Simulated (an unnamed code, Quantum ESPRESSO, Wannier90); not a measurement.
# Ballistic channels from Wannier functions: straight Zr chain, spacing 2.42 Å, part 3 of 6

How many channels does the wire offer, and does a small Wannier basis get them right? The wire: straight Zr chain, spacing 2.42 Å.

Quantum ESPRESSO 7.5 and Wannier90 3.1.0; plane-wave DFT, PBE, GBRV ultrasoft pseudopotentials; cross-check by the unnamed code with PAW datasets.

So far. Step 2 (SCF with pw.x): The run needed 15 iterations to bring the estimated error under 1e-07 Ry. Step 6 (Localisation, bands and conductance, with dis_win_max − …): The outer window must hold at least num_wann states at every k: widen it, with enough bands computed to fill it.

## (7) Neighbour list from wannier90 -pp

Level of this step: maximally localised Wannier functions and ballistic conductance; plane-wave DFT, PBE, GBRV ultrasoft pseudopotentials (Wannier90).

The cure tried: a wider outer window, at both ends where needed.

The .win file sets projections and windows: states in the frozen window are kept exactly, the outer window gives room to disentangle.

File wan.win:

```
num_wann = 9
num_bands = 35
num_iter = 200
num_print_cycles = 20
conv_tol = 1e-8
conv_window = 5
guiding_centres = true
dis_num_iter = 1500
dis_conv_tol = 1e-8
dis_win_min = -11.8757
dis_win_max = 19.1243
dis_froz_max = 0.6243
search_shells = 120
fermi_energy = -0.8757

transport = true
transport_mode = bulk
one_dim_axis = z
dist_cutoff = 16.83
dist_cutoff_mode = one_dim
tran_win_min = -4.0
tran_win_max = 2.0
tran_energy_step = 0.02

bands_plot = true
bands_num_points = 96
begin kpoint_path
G 0.0 0.0 0.0 Z 0.0 0.0 0.5
end kpoint_path

begin projections
Zr:s;p;d
end projections

begin unit_cell_cart
ang
  8.0000000000 0.0000000000 0.0000000000
  0.0000000000 8.0000000000 0.0000000000
  0.0000000000 0.0000000000 2.4180000000
end unit_cell_cart

begin atoms_frac
  Zr 0.0000000000 0.0000000000 0.0000000000
end atoms_frac

mp_grid = 1 1 14
begin kpoints
  0.0 0.0 0.0000000000
  0.0 0.0 0.0714285714
  0.0 0.0 0.1428571429
  0.0 0.0 0.2142857143
  0.0 0.0 0.2857142857
  0.0 0.0 0.3571428571
  0.0 0.0 0.4285714286
  0.0 0.0 0.5000000000
  0.0 0.0 0.5714285714
  0.0 0.0 0.6428571429
  0.0 0.0 0.7142857143
  0.0 0.0 0.7857142857
  0.0 0.0 0.8571428571
  0.0 0.0 0.9285714286
end kpoints
```

The run is started by

```
$ OMP_NUM_THREADS=1 wannier90.x -pp wan > wan.pp.log
```

Log:

```text
[banner, memory and clock lines left out]
+---------------------------------------------------+
             |                                                   |
             |                   WANNIER90                       |
             |                                                   |
             +---------------------------------------------------+
             |                                                   |
             |        Welcome to the Maximally-Localized         |
             |        Generalized Wannier Functions code         |
             |                             |
             |                                                   |
             |                                                   |
             |  Wannier90 Developer Group:                       |
             |    Giovanni Pizzi    (EPFL)                       |
             |    Valerio Vitale    (Cambridge)                  |
             |    David Vanderbilt  (Rutgers University)         |
             |    Nicola Marzari    (EPFL)                       |
             |    Ivo Souza         (Universidad del Pais Vasco) |
             |    Arash A. Mostofi  (Imperial College London)    |
             |    Jonathan R. Yates (University of Oxford)       |
             |                                                   |
             |  For the full list of Wannier90 3.x authors,      |
             |  please check the code documentation and the      |
             |  README on the GitHub page of the code            |
             |                                                   |
             |                                                   |
             |                                                   |
             |  [ref] "Wannier90 as a community code:            |
             |        new features and applications",            |
             |        165902 (2020).                             |
             |            |
             |                                                   |
             |  in any publications arising from the use of      |
             |                                                   |
             |  [ref] "Maximally Localized Generalised Wannier   |
             |         Functions for Composite Energy Bands"     |
             |         N. Marzari and D. Vanderbilt              |
             |         Phys. Rev. B 56 12847 (1997)              |
             |                                                   |
             |  [ref] "Maximally Localized Wannier Functions     |
             |         for Entangled Energy Bands"               |
             |         I. Souza, N. Marzari and D. Vanderbilt    |
             |         Phys. Rev. B 65 035109 (2001)             |
             |                                                   |
             |                                                   |
             | Copyright (c) 1996-2020                           |
             |        The Wannier90 Developer Group and          |
             |        individual contributors                    |
             |                                                   |
             |      Release: 3.1.0        5th March    2020      |
             |                                                   |
             | This program is free software; you can            |
             | redistribute it and/or modify it under the terms  |
             | of the GNU General Public License as published by |
             | the Free Software Foundation; either version 2 of |
             | the License, or (at your option) any later version|
             |                                                   |
             | This program is distributed in the hope that it   |
             | will be useful, but WITHOUT ANY WARRANTY; without |
             | even the implied warranty of MERCHANTABILITY or   |
             | FITNESS FOR A PARTICULAR PURPOSE. See the GNU     |
             | General Public License for more details.          |
             |                                                   |
             | You should have received a copy of the GNU General|
             | Public License along with this program; if not,   |
             | write to the Free Software Foundation, Inc.,      |
             | 675 Mass Ave, Cambridge, MA 02139, USA.           |
             |                                                   |
             +---------------------------------------------------+
             +---------------------------------------------------+

 ******************************************************************************
 * -> Using CODATA 2006 constant values                                       *
 *    (                      *
 * -> Using Bohr value from CODATA                                            *
 ******************************************************************************

 Running in serial (with parallel executable)

                                    ------
                                    SYSTEM
                                    ------

                              Lattice Vectors (Ang)
                    a_1     8.000000   0.000000   0.000000
                    a_2     0.000000   8.000000   0.000000
                    a_3     0.000000   0.000000   2.418000

                   Unit Cell Volume:     154.75200  (Ang^3)

                        Reciprocal-Space Vectors (Ang^-1)
                    b_1     0.785398   0.000000   0.000000
                    b_2     0.000000   0.785398   0.000000
                    b_3     0.000000   0.000000   2.598505

 *----------------------------------------------------------------------------*
 |   Site       Fractional Coordinate          Cartesian Coordinate (Ang)     |
 +----------------------------------------------------------------------------+
 | Zr   1   0.00000   0.00000   0.00000   |    0.00000   0.00000   0.00000    |
 *----------------------------------------------------------------------------*
                                ------------
                                K-POINT GRID
                                ------------

             Grid size =  1 x  1 x 14      Total points =   14

 *---------------------------------- MAIN ------------------------------------*
 |  Number of Wannier Functions               :                 9             |
 |  Number of Objective Wannier Functions     :                 9             |
 |  Number of input Bloch states              :                35             |
 |  Output verbosity (1=low, 5=high)          :                 1             |
[...]
|  Write on-site energies <0n|H|0n> to file  :                 F             |
 |  Use guiding centre to control phases      :                 T             |
 |  Use phases for initial projections        :                 F             |
 |  Iterations before starting guiding centres:                 0             |
 |  Iterations between using guiding centres  :                 1             |
 *----------------------------------------------------------------------------*
 *------------------------------- DISENTANGLE --------------------------------*
 |  Using band disentanglement                :                 T             |
 |  Total number of iterations                :              1500             |
 |  Mixing ratio                              :             0.500             |
 |  Convergence tolerence                     :         1.000E-08             |
 |  Convergence window                        :                 3             |
 *----------------------------------------------------------------------------*
 *-------------------------------- PLOTTING ----------------------------------*
 |  Plotting interpolated bandstructure       :                 T             |
 |   Number of K-path sections                :                 1             |
 |   Divisions along first K-path section     :                96             |
 |   Output format                            :           gnuplot             |
 |   Output mode                              :               s-k             |
 *----------------------------------------------------------------------------*
 |   K-space path sections:                                                   |
 |    From: G       0.000  0.000  0.000     To: Z       0.000  0.000  0.500   |
 *----------------------------------------------------------------------------*
 *------------------------------- TRANSPORT ----------------------------------*
 |  Transport mode                            :              bulk             |
 |   Hamiltonian from external files          :                 F             |
 |   System extended in                       :                 z             |
 |   Centre of the unit cell to which WF are translated (fract. coords):      |
 |                                       0.000000,    0.000000,    0.000000   |
 |  Fermi energy (eV)                         :            -0.876             |
 *----------------------------------------------------------------------------*

 *---------------------------------- K-MESH ----------------------------------*
 +----------------------------------------------------------------------------+
 |                    Distance to Nearest-Neighbour Shells                    |
 |                    ------------------------------------                    |
 |          Shell             Distance (Ang^-1)          Multiplicity         |
 |          -----             -----------------          ------------         |
 |             1                   0.185608                      2            |
 |             2                   0.371215                      2            |
 |             3                   0.556823                      2            |
 |             4                   0.742430                      2            |
 |             5                   0.785398                      4            |
 |             6                   0.807032                      8            |
 |             7                   0.868706                      8            |
 |             8                   0.928038                      2            |
 |             9                   0.962757                      8            |
 |            10                   1.080765                      8            |
 |            11                   1.110721                      4            |
 |            12                   1.113645                      2            |
 |            13                   1.126122                      8            |
 |            14                   1.171111                      8            |
 |            15                   1.215773                      8            |
 |            16                   1.242478                      8            |
[...]
|           113                   2.997496                      8            |
 |           114                   2.999444                      8            |
 |           115                   3.017163                      8            |
 |           116                   3.036384                      8            |
 |           117                   3.042903                     16            |
 |           118                   3.071822                      8            |
 |           119                   3.100567                     16            |
 |           120                   3.115624                     16            |
 +----------------------------------------------------------------------------+
 | The b-vectors are chosen automatically                                     |
 | The following shells are used:   1,  5                                     |
 +----------------------------------------------------------------------------+
 |                        Shell   # Nearest-Neighbours                        |
 |                        -----   --------------------                        |
 |                          1               2                                 |
 |                          5               4                                 |
 +----------------------------------------------------------------------------+
 | Completeness relation is fully satisfied [Eq. (B1), PRB 56, 12847 (1997)]  |
 +----------------------------------------------------------------------------+
 |                  b_k Vectors (Ang^-1) and Weights (Ang^2)                  |
 |                  ----------------------------------------                  |
 |            No.         b_k(x)      b_k(y)      b_k(z)        w_b           |
 |            ---        --------------------------------     --------        |
 |             1         0.000000    0.000000    0.185608    14.513726        |
 |             2         0.000000    0.000000   -0.185608    14.513726        |
 |             3         0.785398    0.000000    0.000000     0.810569        |
 |             4         0.000000    0.785398    0.000000     0.810569        |
 |             5         0.000000   -0.785398    0.000000     0.810569        |
 |             6        -0.785398    0.000000    0.000000     0.810569        |
 +----------------------------------------------------------------------------+
 |                           b_k Directions (Ang^-1)                          |
 |                           -----------------------                          |
 |            No.           x           y           z                         |
 |            ---        --------------------------------                     |
 |             1         0.000000    0.000000    0.185608                     |
 |             2         0.785398    0.000000    0.000000                     |
 |             3         0.000000    0.785398    0.000000                     |
 +----------------------------------------------------------------------------+

 *============================================================================*

 Starting a new Wannier90 calculation ...

 Exiting... wan.nnkp written.
```

## (8) Overlaps and projections

pw2wannier90.x computes the overlaps between neighbouring k-points and the projections.

File wan.p2w.in:

```
&inputpp
  prefix = 'nscf'
  outdir = './out'
  seedname = 'wan'
  write_mmn = .true.
  write_amn = .true.
  write_unk = .false.
/
```

The run is started by

```
$ OMP_NUM_THREADS=1 mpirun -n 4 pw2wannier90.x -in wan.p2w.in > wan.p2w.out
```

Log:

```text
[banner, memory and clock lines left out]
Program PW2WANNIER v.7.5 starts
[citation notice left out]

[...]
Reading nscf_save data

     ./out/nscf.save/

[...]
negative rho (up, down):  6.023E-02 0.000E+00
     Reading collected, re-writing distributed wavefunctions

      Spin CASE ( default = unpolarized )

  Wannier mode is: standalone

  -----------------
  *** Reading nnkp
  -----------------

  Checking info from wannier.nnkp file

  - Real lattice is ok
  - Reciprocal lattice is ok
  - K-points are ok
  - Number of wannier functions is ok (  9)
  - All guiding functions are given

  Projections:
    0.000000    0.000000    0.000000  0  1  1    1.000000
    0.000000    0.000000    0.000000  1  1  1    1.000000
    0.000000    0.000000    0.000000  1  2  1    1.000000
    0.000000    0.000000    0.000000  1  3  1    1.000000
    0.000000    0.000000    0.000000  2  1  1    1.000000
    0.000000    0.000000    0.000000  2  2  1    1.000000
    0.000000    0.000000    0.000000  2  3  1    1.000000
    0.000000    0.000000    0.000000  2  4  1    1.000000
    0.000000    0.000000    0.000000  2  5  1    1.000000

  Reading data about k-point neighbours

  All neighbours are found

  Opening pp-files

  *** Compute  A projections

  Number of local k points =       14
       1       2       3       4       5       6       7       8       9      10
      11      12      13      14
  AMN calculated

  ---------------
  *** Compute  M
  ---------------

  Number of local k points =       14
       1       2       3       4       5       6       7       8       9      10
      11      12      13      14
  MMN calculated

  *** Orbital terms are not computed

  *** SHC terms are not computed

  ----------------
  *** Write bands
  ----------------

  *** Plot info is not printed

  *** Parity info is not printed

  ------------
  *** Stop pp
  ------------

     Internal routines:
```

(Part 3 of 6 ends here.)

[Logs are printed without paths, hosts, clocks, repeated set-up lines and the standing remarks that a program may print on its own settings, such as how far it seeks lower states.]

[Hosts, paths, dates, database ids (printed as entryN), source tags and the programs' standing remarks are cut or masked in the printed files.]

[Maps of the electrostatic potential energy from the unnamed code leave out the sawtooth potential of an applied field or a dipole correction, so their vacuum need not be flat; planar profiles and work functions include it.]
